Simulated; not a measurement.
# 2H-TiCl2 bilayer (2H stacking) in a perpendicular field, part 3 of 3

What dipole does a perpendicular field induce in the 2H-TiCl2 bilayer (2H stacking), and does the gap follow? A positive field points along +c.

Plane-wave DFT, PBE-D3(BJ), built-in PAW (the session's first sound run).

So far, gap, the smaller of path and mesh (eV): step 3 (atoms held, field 0) 0.836; step 4 (field 0.1 V/Å) 0.745; step 5 (field -0.1 V/Å) 0.745; step 6 (field 0.5 V/Å) 0.212; step 7 (field -0.3 V/Å) 0.467.

## 9. Same geometry, cutoff 420 eV, functional LDA

This step: plane-wave DFT, LDA, built-in PAW.

The geometry is kept and the functional is LDA; other changes against the main runs: SCF threshold 1.0e-10 → 1.0e-09 eV, k-mesh 18×18×1 → 6×6×1 and no dispersion term, which doesn't act on the electrons.

The input, input.yaml:

```yaml
crystal:
  lattice:
    - [3.2361173838, 0.0, 0.0]
    - [-1.6180586919, 2.802559864, 0.0]
    - [0.0, 0.0, 27.4146188829]
  atoms:
    - { symbol: Cl, position: [0.3333333333, 0.6666666667, 0.3282919977] }
    - { symbol: Ti, position: [0.0, 0.0, 0.3861574584] }
    - { symbol: Cl, position: [0.3333333333, 0.6666666667, 0.4438341395] }
    - { symbol: Cl, position: [0.0, 0.0, 0.5561658605] }
    - { symbol: Ti, position: [0.3333333333, 0.6666666667, 0.6138425416] }
    - { symbol: Cl, position: [0.0, 0.0, 0.6717080023] }
kpoints:
  mp_grid: { grid: [6, 6, 1] }
hamiltonian:
  xc: lda
scf:
  occupations: { method: fermi_dirac, width: 0.02585 }
  convergence: { dr2_threshold: 1.0e-09 }
efield:
  axis: 3
  dipole_correction: true
  ramp_position: 0.97
  ramp_width: 0.06
  amplitude: 0.1
output:
  write_potential: true
  write_density: true
  volumetric_format: npy
```

Launch:

```sh
dft run input.yaml --threads 4 --pin off --max-ram 6144MiB --backend cpu --events-out ev --progress --plain --runs-dir out
```

Numbers of over 12 decimals in the logs are rounded to 6 here.

What it wrote:

```text
[...]
Crystal: 6 atoms, lattice volume = 248.634 Å³
Basis set: ecut = 420 eV, 4939 PW (Γ)
Bands: 32, of which v1, the nominal top of the filled ones, is band 26 counted from 1 (25 counted from 0)
Symmetry: 6 space group operations
k-points: 7 of 36 (time reversal used)
[...]
SCF iter   1: F=—  HF=-9087.621253 eV  |F-HF|=—  |Δ(HF+E_count)|=         —  Δρ=2.20e-2  dr2=3.31e0  ethr=3.10e-3  p=0.057 e·Å  D=4.16e-2 V/Å  ΔV_dip=-1.14 eV  dr2_dipole=7.04e-4  V_vac-E_F(+/−)=6.52/5.17 eV  ⟨swp⟩=8.3  Hψ=1078  notcnv=0
[...]
SCF iter  12: F=-9086.700606 eV  HF=-9086.700606 eV  |F-HF|=1.13e-10  |Δ(HF+E_count)|=   1.42e-9  Δρ=3.58e-7  dr2=5.12e-10  ethr=1.92e-12  p=0.047 e·Å  D=3.44e-2 V/Å  ΔV_dip=-0.94 eV  dr2_dipole=2.44e-12  V_vac-E_F(+/−)=4.76/3.21 eV  ⟨swp⟩=6.9  Hψ=715  notcnv=0
SCF 1 converged in 12 iterations: F = -9086.700606 eV  dr2 = 5.12e-10
[...]
SCF converged after 12 iterations
Free energy (F): -9086.700606 eV
[...]
Internal energy: -9086.700606 eV  (E = F + TS)
E sigma→0 (E₀):  -9086.700606 eV
Entropy (-TS):   -0.000000 eV (-0.000 meV/atom)
Fermi energy:    2.031276 eV
Dipole field:    D = 0.034386 V/Å  (p = 0.047247 e·Å, saw-weighted, corrected)
Work function:   not extracted (applied field tilts the vacuum); planar V_es + V_field profile in the machine report
[...]
--- Band table (eV; the first three rows and the last of 7) ---
  k-point 0: bands = [... 22 lower, -1.9640, -1.9640, 1.2266, 1.4751, 2.5420, 2.5420, 2.6937, 2.6937, ... 2 higher]
  k-point 1: bands = [... 22 lower, -2.3869, -2.3063, 1.1115, 1.2618, 2.4537, 2.6465, 2.6586, 2.7989, ... 2 higher]
  k-point 2: bands = [... 22 lower, -2.6433, -2.4811, 0.6665, 0.8345, 2.9070, 3.0648, 3.0899, 3.2141, ... 2 higher]
  k-point 6: bands = [... 22 lower, -3.0737, -2.9290, 1.5080, 1.6603, 2.8218, 2.9701, 3.1757, 3.4609, ... 2 higher]
```

Run time: 1.6 s. Hardware: 4 threads of Intel Xeon Platinum 8488C (Sapphire Rapids), shared host; peak memory 0.54 GiB; 5.4 s of CPU time.

Numbers from this step:

```
dipole along the normal : 0.04725 e·Å
```

The dipole is 0.0472 e·Å.

## 10. Same geometry, cutoff 420 eV, functional LDA (run 2)

The same run in the opposite field.

input.yaml: that of step 9 with these lines changed.

```diff
@@ -24,3 +24,3 @@
   ramp_width: 0.06
-  amplitude: 0.1
+  amplitude: -0.1
 output:
```

What it wrote:

```text
[...]
Crystal: 6 atoms, lattice volume = 248.634 Å³
Basis set: ecut = 420 eV, 4939 PW (Γ)
Bands: 32, of which v1, the nominal top of the filled ones, is band 26 counted from 1 (25 counted from 0)
Symmetry: 6 space group operations
k-points: 7 of 36 (time reversal used)
[...]
k-point 0: bands = [... 22 lower, -1.9640, -1.9640, 1.2266, 1.4751, 2.5420, 2.5420, 2.6937, 2.6937, ... 2 higher]
  k-point 1: bands = [... 22 lower, -2.3869, -2.3063, 1.1115, 1.2618, 2.4537, 2.6465, 2.6586, 2.7989, ... 2 higher]
  k-point 2: bands = [... 22 lower, -2.6433, -2.4811, 0.6665, 0.8345, 2.9070, 3.0648, 3.0899, 3.2141, ... 2 higher]
  k-point 6: bands = [... 22 lower, -3.0737, -2.9290, 1.5080, 1.6603, 2.8217, 2.9701, 3.1757, 3.4609, ... 2 higher]
[key lines of the parts left out:]
SCF converged after 12 iterations
Free energy (F): -9086.700606 eV
Fermi energy:    2.031275 eV
Dipole field:    D = -0.034387 V/Å  (p = -0.047249 e·Å, saw-weighted, corrected)
```

Run time: 1.5 s. Hardware: 4 threads; peak memory 0.55 GiB; 5.2 s of CPU time.

The dipole is -0.0472 e·Å.

## 11. Response at this level

This step: plane-wave DFT, LDA, built-in PAW; response to a field along the normal, atoms held.

The two signs of the field give the slope at this level.

Numbers from this step:

```yaml
equivalent_conductor_thickness_p_eps_0ae: 9.427 Å
```

The induced dipole is that of a conductor 9.43 Å thick.

## 12. Same geometry, cutoff 420 eV, functional PBE

This step: plane-wave DFT, PBE, built-in PAW.

The geometry is kept and the functional is PBE; other changes against the main runs: SCF threshold 1.0e-10 → 1.0e-09 eV, k-mesh 18×18×1 → 6×6×1 and no dispersion term, which doesn't act on the electrons.

input.yaml: that of step 10 with these lines changed.

```diff
@@ -15,3 +15,3 @@
 hamiltonian:
-  xc: lda
+  xc: pbe
 scf:
@@ -24,3 +24,3 @@
   ramp_width: 0.06
-  amplitude: -0.1
+  amplitude: 0.1
 output:
```

What it wrote:

```text
[...]
Crystal: 6 atoms, lattice volume = 248.634 Å³
Basis set: ecut = 420 eV, 4939 PW (Γ)
Bands: 32, of which v1, the nominal top of the filled ones, is band 26 counted from 1 (25 counted from 0)
Symmetry: 6 space group operations
k-points: 7 of 36 (time reversal used)
[...]
k-point 0: bands = [... 22 lower, -1.7536, -1.7536, 1.4940, 1.7373, 2.8067, 2.8067, 2.9648, 2.9648, ... 2 higher]
  k-point 1: bands = [... 22 lower, -2.1787, -2.0856, 1.3742, 1.5309, 2.7342, 2.9169, 2.9405, 3.0754, ... 2 higher]
  k-point 2: bands = [... 22 lower, -2.4420, -2.2749, 0.9398, 1.1112, 3.1804, 3.3389, 3.3719, 3.4948, ... 2 higher]
  k-point 6: bands = [... 22 lower, -2.8609, -2.7096, 1.7686, 1.9268, 3.0654, 3.2204, 3.5259, 3.7962, ... 2 higher]
[key lines of the parts left out:]
SCF converged after 12 iterations
Free energy (F): -9326.421718 eV
Fermi energy:    2.307220 eV
Dipole field:    D = 0.034078 V/Å  (p = 0.046825 e·Å, saw-weighted, corrected)
```

Run time: 1.6 s. Hardware: 4 threads; peak memory 0.55 GiB; 5.6 s of CPU time.

The dipole is 0.0468 e·Å.

## 13. Same geometry, cutoff 420 eV, functional PBE (run 2)

The same run in the opposite field.

input.yaml: that of step 12 with these lines changed.

```diff
@@ -24,3 +24,3 @@
   ramp_width: 0.06
-  amplitude: 0.1
+  amplitude: -0.1
 output:
```

What it wrote:

```text
[...]
Crystal: 6 atoms, lattice volume = 248.634 Å³
Basis set: ecut = 420 eV, 4939 PW (Γ)
Bands: 32, of which v1, the nominal top of the filled ones, is band 26 counted from 1 (25 counted from 0)
Symmetry: 6 space group operations
k-points: 7 of 36 (time reversal used)
[...]
k-point 0: bands = [... 22 lower, -1.7536, -1.7536, 1.4940, 1.7373, 2.8067, 2.8067, 2.9648, 2.9648, ... 2 higher]
  k-point 1: bands = [... 22 lower, -2.1787, -2.0856, 1.3742, 1.5309, 2.7342, 2.9169, 2.9405, 3.0754, ... 2 higher]
  k-point 2: bands = [... 22 lower, -2.4420, -2.2749, 0.9398, 1.1112, 3.1804, 3.3389, 3.3719, 3.4948, ... 2 higher]
  k-point 6: bands = [... 22 lower, -2.8609, -2.7096, 1.7686, 1.9268, 3.0654, 3.2204, 3.5259, 3.7962, ... 2 higher]
[key lines of the parts left out:]
SCF converged after 12 iterations
Free energy (F): -9326.421718 eV
Fermi energy:    2.307221 eV
Dipole field:    D = -0.034078 V/Å  (p = -0.046825 e·Å, saw-weighted, corrected)
```

It took 1.6 s on 4 threads; peak memory 0.55 GiB; 5.7 s of CPU time.

The dipole is -0.0468 e·Å.

## 14. Response at this level

This step: plane-wave DFT, PBE, built-in PAW; response to a field along the normal, atoms held.

The induced dipole is that of a conductor 9.34 Å thick.

## 15. Same geometry, cutoff 500 eV, functional r2SCAN

This step: plane-wave DFT, r2SCAN, built-in PAW.

The geometry is kept and the functional is r2SCAN; other changes against the main runs: SCF threshold 1.0e-10 → 1.0e-09 eV, cutoff 420 → 500, k-mesh 18×18×1 → 6×6×1 and no dispersion term, which doesn't act on the electrons.

input.yaml: that of step 13 with these lines changed.

```diff
@@ -15,3 +15,3 @@
 hamiltonian:
-  xc: pbe
+  xc: r2scan
 scf:
@@ -24,3 +24,3 @@
   ramp_width: 0.06
-  amplitude: -0.1
+  amplitude: 0.1
 output:
```

What it wrote:

```text
[...]
Crystal: 6 atoms, lattice volume = 248.634 Å³
Basis set: ecut = 500 eV, 6285 PW (Γ), exchange–correlation on 96×96×800 points (64 copies of the dense FFT grid, shifted against one another)
Bands: 32, of which v1, the nominal top of the filled ones, is band 26 counted from 1 (25 counted from 0)
Symmetry: 6 space group operations
k-points: 7 of 36 (time reversal used)
[...]
k-point 0: bands = [... 22 lower, -2.1061, -2.1061, 1.3707, 1.6233, 2.7813, 2.7813, 2.9469, 2.9469, ... 2 higher]
  k-point 1: bands = [... 22 lower, -2.5508, -2.4421, 1.2367, 1.4014, 2.7158, 2.8973, 2.9303, 3.0633, ... 2 higher]
  k-point 2: bands = [... 22 lower, -2.8344, -2.6605, 0.7960, 0.9737, 3.1397, 3.3307, 3.3467, 3.4943, ... 2 higher]
  k-point 6: bands = [... 22 lower, -3.2465, -3.0884, 1.6386, 1.8045, 2.9670, 3.1296, 3.6449, 3.9275, ... 2 higher]
[key lines of the parts left out:]
SCF converged after 11 iterations
Free energy (F): -9353.504152 eV
Fermi energy:    2.236194 eV
Dipole field:    D = 0.033539 V/Å  (p = 0.046084 e·Å, saw-weighted, corrected)
```

The job ended after 3.7 s (4 threads; peak memory 0.93 GiB).

The dipole is 0.0461 e·Å.

## 16. Same geometry, cutoff 500 eV, functional r2SCAN (run 2)

The same run in the opposite field.

input.yaml: that of step 15 with these lines changed.

```diff
@@ -24,3 +24,3 @@
   ramp_width: 0.06
-  amplitude: 0.1
+  amplitude: -0.1
 output:
```

What it wrote:

```text
[...]
Crystal: 6 atoms, lattice volume = 248.634 Å³
Basis set: ecut = 500 eV, 6285 PW (Γ), exchange–correlation on 96×96×800 points (64 copies of the dense FFT grid, shifted against one another)
Bands: 32, of which v1, the nominal top of the filled ones, is band 26 counted from 1 (25 counted from 0)
Symmetry: 6 space group operations
k-points: 7 of 36 (time reversal used)
[...]
k-point 0: bands = [... 22 lower, -2.1061, -2.1061, 1.3707, 1.6233, 2.7813, 2.7813, 2.9469, 2.9469, ... 2 higher]
  k-point 1: bands = [... 22 lower, -2.5508, -2.4421, 1.2367, 1.4014, 2.7158, 2.8973, 2.9303, 3.0633, ... 2 higher]
  k-point 2: bands = [... 22 lower, -2.8344, -2.6605, 0.7960, 0.9737, 3.1397, 3.3307, 3.3467, 3.4944, ... 2 higher]
  k-point 6: bands = [... 22 lower, -3.2465, -3.0884, 1.6386, 1.8045, 2.9670, 3.1296, 3.6449, 3.9276, ... 2 higher]
[key lines of the parts left out:]
SCF converged after 11 iterations
Free energy (F): -9353.504152 eV
Fermi energy:    2.236200 eV
Dipole field:    D = -0.033539 V/Å  (p = -0.046084 e·Å, saw-weighted, corrected)
```

The job ended after 3.8 s (4 threads; peak memory 0.94 GiB; 14 s of CPU time).

The dipole is -0.0461 e·Å.

## 17. Response at this level

This step: plane-wave DFT, r2SCAN, built-in PAW; response to a field along the normal, atoms held.

The induced dipole is that of a conductor 9.19 Å thick.

## 18. Same geometry, cutoff 420 eV, functional HSE06

This step: plane-wave DFT, HSE06, built-in PAW.

The geometry is kept and the functional is HSE06; other changes against the main runs: SCF threshold 1.0e-10 → 1.0e-09 eV, k-mesh 18×18×1 → 6×6×1 and no dispersion term, which doesn't act on the electrons.

input.yaml: that of step 16 with these lines changed.

```diff
@@ -15,3 +15,3 @@
 hamiltonian:
-  xc: r2scan
+  xc: hse06
 scf:
@@ -24,3 +24,3 @@
   ramp_width: 0.06
-  amplitude: -0.1
+  amplitude: 0.1
 output:
```

What it wrote:

```text
[...]
Crystal: 6 atoms, lattice volume = 248.634 Å³
Basis set: ecut = 420 eV, 4939 PW (Γ)
Bands: 32, of which v1, the nominal top of the filled ones, is band 26 counted from 1 (25 counted from 0)
Symmetry: 6 space group operations
k-points: 7 of 36 (time reversal used)
[...]
k-point 0: bands = [... 22 lower, -2.6142, -2.6142, 1.0387, 1.3087, 3.0917, 3.0917, 3.2661]
  k-point 1: bands = [... 22 lower, -3.1204, -2.9742, 0.9056, 1.0810, 2.9758, 3.2028, 3.2295]
  k-point 2: bands = [... 22 lower, -3.4272, -3.2461, 0.4359, 0.6214, 3.4097, 3.6377, 3.7333]
  k-point 6: bands = [... 22 lower, -3.8416, -3.6753, 1.4799, 1.6553, 3.0928, 3.2638, 4.2478]
  guard bands above this table: 3 of the run's 32 bands. The solve was not asked for them (output.publish_guard_bands: true or output.eigenvalues: true publishes all)
[key lines of the parts left out:]
Free energy (F): -9328.154707 eV
Fermi energy:    2.282368 eV
Dipole field:    D = 0.033194 V/Å  (p = 0.045610 e·Å, saw-weighted, corrected)
```

Elapsed: 27 s, on 4 threads; peak memory 2.8 GiB; 98 s of CPU time.

A gap read on the k-mesh alone can miss the band edges.

The dipole is 0.0456 e·Å.

## 19. Same geometry, cutoff 420 eV, functional HSE06 (run 2)

The same run in the opposite field.

input.yaml: that of step 18 with these lines changed.

```diff
@@ -24,3 +24,3 @@
   ramp_width: 0.06
-  amplitude: 0.1
+  amplitude: -0.1
 output:
```

What it wrote:

```text
[...]
Crystal: 6 atoms, lattice volume = 248.634 Å³
Basis set: ecut = 420 eV, 4939 PW (Γ)
Bands: 32, of which v1, the nominal top of the filled ones, is band 26 counted from 1 (25 counted from 0)
Symmetry: 6 space group operations
k-points: 7 of 36 (time reversal used)
[...]
--- Band table (eV; the first three rows and the last of 7) ---
  k-point 0: bands = [... 22 lower, -2.6142, -2.6142, 1.0387, 1.3087, 3.0917, 3.0917, 3.2662]
  k-point 1: bands = [... 22 lower, -3.1204, -2.9742, 0.9056, 1.0810, 2.9758, 3.2028, 3.2295]
  k-point 2: bands = [... 22 lower, -3.4272, -3.2461, 0.4359, 0.6214, 3.4097, 3.6377, 3.7333]
  k-point 6: bands = [... 22 lower, -3.8416, -3.6753, 1.4799, 1.6553, 3.0928, 3.2638, 4.2478]
[...]
[key lines of the parts left out:]
Free energy (F): -9328.154707 eV
Fermi energy:    2.282372 eV
Dipole field:    D = -0.033194 V/Å  (p = -0.045609 e·Å, saw-weighted, corrected)
```

Wall time 23 s (4 threads); peak memory 2.8 GiB.

The dipole is -0.0456 e·Å.

## 20. The series together

Times are for 4 threads of Intel Xeon Platinum 8488C (Sapphire Rapids), shared host. Results by setting:

```csv
no.,functional,field,dipole along the normal (e·Å),time,memory (GiB)
1,lda,0.1 V/Å,0.04725,1.6 s,0.54
2,lda,-0.1 V/Å,-0.04725,1.5 s,0.55
3,pbe,0.1 V/Å,0.04683,1.6 s,0.55
4,pbe,-0.1 V/Å,-0.04682,1.6 s,0.55
5,r2scan,0.1 V/Å,0.04608,3.7 s,0.93
6,r2scan,-0.1 V/Å,-0.04608,3.8 s,0.94
7,hse06,0.1 V/Å,0.04561,27 s,2.8
8,hse06,-0.1 V/Å,-0.04561,23 s,2.8
```

## 21. Response at this level

This step: plane-wave DFT, HSE06, built-in PAW; response to a field along the normal, atoms held.

The induced dipole is that of a conductor 9.10 Å thick.

## 22. The same run with other settings

This step: plane-wave DFT, PBE-D3(BJ), built-in PAW.

An input spoilt on purpose, to show how the run answers: it repeats the earlier run at 0.1 V/Å with kpoints.KSPACING to 400, and scf.max_iter set to 75.

input.yaml, the sections that differ from step 19:

```yaml
kpoints:
  mp_grid: { grid: [18, 18, 1] }
  band_path:
    path: [[0, 0, 0], [0.5, 0, 0], [0.33333333, 0.33333333, 0], [0, 0, 0]]
    npoints: 16
  KSPACING: 400
hamiltonian:
  xc: pbe
  dispersion: d3bj
scf:
  occupations: { method: fermi_dirac, width: 0.02585 }
  convergence: { dr2_threshold: 1.0e-10 }
  max_iter: 75
efield:
  axis: 3
  dipole_correction: true
  ramp_position: 0.97
  ramp_width: 0.06
  amplitude: 0.1
# crystal, output: as in step 19
```

What it wrote:

```text
Error: YAML parse error: error: line 18 column 3: unknown field `KSPACING`, expected one of mp_grid, list, band_path, initial_grid, further_shifts
  --> <input>:18:3
   |
16 |     path: [[0, 0, 0], [0.5, 0, 0], [0.33333333, 0.33333333, 0], [0,…
17 |     npoints: 16
18 |   KSPACING: 400
   |   ^ unknown field `KSPACING`, expected one of mp_grid, list, band_path, initial_grid, further_shifts
19 | hamiltonian:
20 |   xc: pbe
   |
```

Elapsed: 0.02 s, on 4 threads; peak memory 0.029 GiB.

The program refused the input before any cycle.

The program's message: “Error: YAML parse error: error: line 18 column 3: unknown field `KSPACING`, expected one of mp_grid, list, band_path, initial_grid, further_shifts”

The fault put into the input: a keyword of another program.

## 23. The same run with other settings

An input spoilt on purpose, to show how the run answers: it repeats the earlier run at 0.1 V/Å with basis.ecutwfc to 520 ev, and scf.max_iter set to 75.

input.yaml: that of step 22 with these lines changed.

```diff
@@ -17,3 +17,2 @@
     npoints: 16
-  KSPACING: 400
 hamiltonian:
@@ -35 +34,3 @@
   volumetric_format: npy
+basis:
+  ecutwfc: "520 ev"
```

What it wrote:

```text
Error: YAML parse error: error: line 36 column 12: unknown unit factor `ev` — a unit is read by its exact case: `eV` is a unit here, `ev` is not
  --> <input>:36:12
   |
34 |   volumetric_format: npy
35 | basis:
36 |   ecutwfc: "520 ev"
   |            ^ unknown unit factor `ev` — a unit is read by its exact case: `eV` is a unit here, `ev` is not
```

Wall time 0.02 s (4 threads); peak memory 0.032 GiB.

The program refused the input before any cycle.

The program's message: “Error: YAML parse error: error: line 36 column 12: unknown unit factor `ev` — a unit is read by its exact case: `eV` is a unit here, `ev` is not”

The fault put into the input: a cutoff in the wrong unit.

## 24. Outcome

* gap without field: 0.836 eV
* ionisation energy, upper face: 4.19 eV
* electron affinity, upper face: 3.36 eV
* equivalent conductor thickness, atoms held: 9.35 Å
* equivalent conductor thickness, LDA: 9.43 Å
* equivalent conductor thickness, PBE: 9.34 Å
* equivalent conductor thickness, r2SCAN: 9.19 Å
* equivalent conductor thickness, HSE06: 9.10 Å

What this shows: The induced dipole equals that of a perfect conductor 9.35 Å thick, while the outer atoms lie 9.41 Å apart; an out-of-plane ε follows only once a thickness t is chosen, by 1 − 1/ε = 9.35 Å / t. The gap goes from 0.84 eV to 0.21 eV at 0.5 V/Å. Across the functionals the thickness runs from 9.10 to 9.43 Å; those runs use a coarser k-mesh, so they are to be compared with each other. With the field reversed the gap is 0.47 eV at -0.3 V/Å. Semilocal functionals give gaps that are too small, and excitons are not included.

[Logs are printed without paths, hosts, clocks, repeated set-up lines and the standing remarks that a program may print on its own settings, such as how far it seeks lower states.]

[Hosts, paths, dates, database ids (printed as entryN), source tags and the programs' standing remarks are cut or masked in the printed files.]

[Maps of the electrostatic potential energy from the program leave out the sawtooth potential of an applied field or a dipole correction, so their vacuum need not be flat; planar profiles and work functions include it.]
